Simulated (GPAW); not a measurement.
Computed results, one entry a study.

## Work function of 2H-CrOS monolayer at several levels

The cell holds 3 atoms: 1 S, 1 Cr and 1 O. Cell: a = 2.822 Å, b = 2.822 Å, c = 20.651 Å, α = 90.0°, β = 90.0°, γ = 120.0°. Vacuum lies along c.

```
method                              : GPAW, PAW setups; slab in vacuum (and 2 further levels or steps)
program                             : GPAW 26.7.0
settings of one run                 : mode pw, cutoff 500 eV, PBE, k mesh (12, 12), fermi-dirac smearing, smearing width 0.05 eV, nbands 160, dipole on, probe 6.8 Å, vac 9 Å
cost                                : 10 runs, 8 min in all on 1 thread of Intel Xeon Platinum 8375C at 2.90GHz (Ice Lake), shared host (the runs of this entry)
notes                               : This run has no spin polarisation, although Cr can carry a moment. The relaxation of atoms and cell ran in a fully periodic cell without the dipole layer, so the atoms of this polar layer felt a small spurious field. The runs had no spin polarisation, so a magnetic state, which thin layers of d-metal atoms can have, wasn’t tested. The layer’s cell and atoms come from the relaxation; spin-orbit coupling and temperature are left out.
work function, upper and lower face : 7.073 and 4.529 eV
dipole along the normal             : -0.0971 e Å
```

With plane waves and PBE the work function is 7.07 eV on the upper face and 4.53 eV on the lower. The two faces differ by 2.5 eV, the step that the slab's dipole makes (e p/(ε0 A) gives 2.5 eV), so the dipole layer is needed.

[Logs are printed without paths, hosts, clocks, repeated set-up lines and the standing remarks that a program may print on its own settings, such as how far it seeks lower states.]

[Hosts, paths, dates, database ids (printed as entryN), source tags and the programs' standing remarks are cut or masked in the printed files.]
